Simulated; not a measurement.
G0W0 rungs for Hf2CO2 (MXene monolayer).

The cell holds 5 atoms: 1 C, 2 Hf and 2 O. Cell: a = 3.275 Å, b = 3.275 Å, c = 32.500 Å, α = 90.0°, β = 90.0°, γ = 120.0°. It derives from C1Hf2O2. Vacuum lies along c.

```
C Hf O
1.0
     3.27457    0.00000    0.00000
    -1.63728    2.83586    0.00000
     0.00000    0.00000   32.50000
C Hf O
1 2 2
Direct
  0.00000 0.00000 0.50000
  0.33333 0.66667 0.54243
  0.66667 0.33333 0.45757
  0.66667 0.33333 0.57118
  0.33333 0.66667 0.42882
```

The structure was relaxed with PBE. The runs that relaxed it are not among those shown. Spin-orbit coupling is left out unless a run names it.

Runs so far (start PBE, PAW set soft_1 files, 9×9×1 mesh). Times are wall times on 1 × NVIDIA H100 80GB HBM3 (shared by 6 runs) with 2 threads of AMD EPYC 7R13 (Zen 3), shared host, good to a factor of about two.

```
bands summed  cutoff (eV)  gap on the mesh (eV)  time
         107         22.5                 1.813  24 s
         240           45                 1.846  33 s
         479           75                 1.948  73 s
```

**Question.** What should the next rung give, with 851 bands and screening to 112.5 eV, and where is the limit?

The error falls about as one over the bands when the cutoff rises with them. A line through the two highest rungs given predicts 1.993 eV; the run gave 2.019 eV, a miss of 0.026 eV, so the law fails here: the steps don't follow it yet. The two highest rungs put the limit near 2.111 eV, the pair below near 2.051 eV; neither can be trusted until a further rung is run.

Gaps are over the mesh's points; an edge off the mesh would be missed. Limits: not at the basis limit; coarse mesh for a sheet; no spin-orbit coupling.

[Paths, hosts, dates, memory and timing lines, banners, echoed tables and standing remarks are left out of the program output.]

[Logs are printed without paths, hosts, clocks, repeated set-up lines and the standing remarks that a program may print on its own settings, such as how far it seeks lower states.]

[Runs of the session that timed out or met a known fault of the program may be left out.]

[Cells called generated may have been cut or substituted from an entry of the Crystallography Open Database or the Materials Project.]

[Hosts, paths, dates, database ids (printed as entryN), source tags and the programs' standing remarks are cut or masked in the printed files.]
